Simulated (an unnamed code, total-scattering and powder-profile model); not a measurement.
# Reading a pair distribution function

The sample is crystalline Zn3Mo. Simulated PDF in the usual small-box form: Gaussian pair peaks weighted by bi bj/⟨b⟩² (atomic numbers for X-rays), the baseline −4πρ₀r, resolution damping and a Fourier cut at Qmax. Settings: X-ray weights (bi = Z), Uiso Mo 0.0072, Zn 0.0065 Å², Qmax 30 Å⁻¹, Qdamp 0.04 Å⁻¹, Qbroad 0.02 Å⁻¹, δ₂ 2 Å², r up to 15.0 Å.

```text
 0.90  -0.81   1.00  -0.88   1.10  -0.98   1.20  -1.06
 1.30  -1.16   1.40  -1.23   1.50  -1.34   1.60  -1.41
 1.70  -1.52   1.80  -1.59   1.90  -1.69   2.00  -1.76
 2.10  -1.87   2.20  -1.94   2.30  -2.04   2.40  -1.94
 2.50  -0.23   2.60   6.91   2.70  14.15   2.80   9.43
 2.90   0.81   3.00  -2.25   3.10  -2.73   3.20  -2.81
 3.30  -2.92   3.40  -2.98   3.50  -3.04   3.60  -2.65
 3.70  -0.71   3.80   2.11   3.90   1.55   4.00  -1.55
 4.10  -3.27   4.20  -3.63   4.30  -3.54   4.40  -2.37
 4.50   1.67   4.60   8.13   4.70   9.36   4.80   2.93
 4.90  -2.51   5.00  -3.69   5.10  -1.65   5.20   3.31
 5.30   6.25   5.40   3.07   5.50  -1.85   5.60  -4.27
 5.70  -4.78   5.80  -4.13   5.90  -1.56   6.00   1.35
 6.10   0.29   6.20  -2.95   6.30  -3.46   6.40  -0.34
 6.50   2.75   6.60   1.49   6.70  -2.13   6.80  -2.95
 6.90   1.77   7.00   9.45   7.10  11.32   7.20   4.61
 7.30  -2.01   7.40  -3.55   7.50  -3.69   7.60  -4.89
 7.70  -5.54   7.80  -3.84   7.90  -0.24   8.00   1.76
 8.10  -0.17   8.20  -2.57   8.30  -0.22   8.40   5.09
 8.50   5.13   8.60   0.17   8.70  -1.85   8.80  -0.15
 8.90   0.27   9.00  -1.42   9.10  -1.40   9.20   0.87
 9.30   1.48   9.40   0.86   9.50   2.04   9.60   3.94
 9.70   2.58   9.80  -2.48   9.90  -6.40  10.00  -6.88
10.10  -4.61  10.20  -0.97  10.30   2.05  10.40   3.03
10.50   3.42  10.60   5.37  10.70   4.95  10.80   0.28
10.90  -2.31  11.00  -1.23  11.10  -1.79  11.20  -4.26
11.30  -3.77  11.40   0.61  11.50   4.84  11.60   5.90
11.70   2.85  11.80  -2.57
```
(pairs of r in Å and G in Å⁻²)

Q: Which pairs make the first peaks, at what distances and how many?

| maximum (Å) | G (Å⁻²) | heaviest pairs near it |
| --- | --- | --- |
| 2.71 | 14.3 | Mo–Zn 2.684 to 2.743 Å, 12 per Mo on average; Zn–Zn 2.673 to 2.749 Å, 8 per Zn on average |
| 3.84 | 2.4 | Zn–Zn 3.840 Å, 6 per Zn on average; Mo–Mo 3.840 Å, 6 per Mo on average |

Weights bi bj/⟨b⟩² an atom pair: Mo–Mo 1.62, Mo–Zn 1.16, Zn–Zn 0.83.

Below the shortest distance G follows −4πρ₀r with ρ₀ = 0.0707 Å⁻³, a slope of -0.889 Å⁻³. The cut at Qmax adds ripples of period 2π/Qmax = 0.21 Å.

The structure:

Space group P6_3/mmc (no. 194), a = 5.3675 Å, c = 4.5340 Å.

```csv
site,atom,x,y,z
2d,Mo,2/3,1/3,1/4
6h,Zn,0.3346,0.1673,3/4
```

The structure is made up (other elements in a known structure type) and was relaxed with DFT (r2SCAN) in that symmetry; it need not be stable.

Measured cost: 37 s on 4 threads of Arm Neoverse V1, shared host (unnamed code, cell relaxation, r2SCAN, Zn3Mo, 8 atoms, k-mesh 6×6×6, cutoff 500 eV).

[Logs are printed without paths, hosts, clocks, repeated set-up lines and the standing remarks that a program may print on its own settings, such as how far it seeks lower states.]

[A formula made up here can match a known compound.]
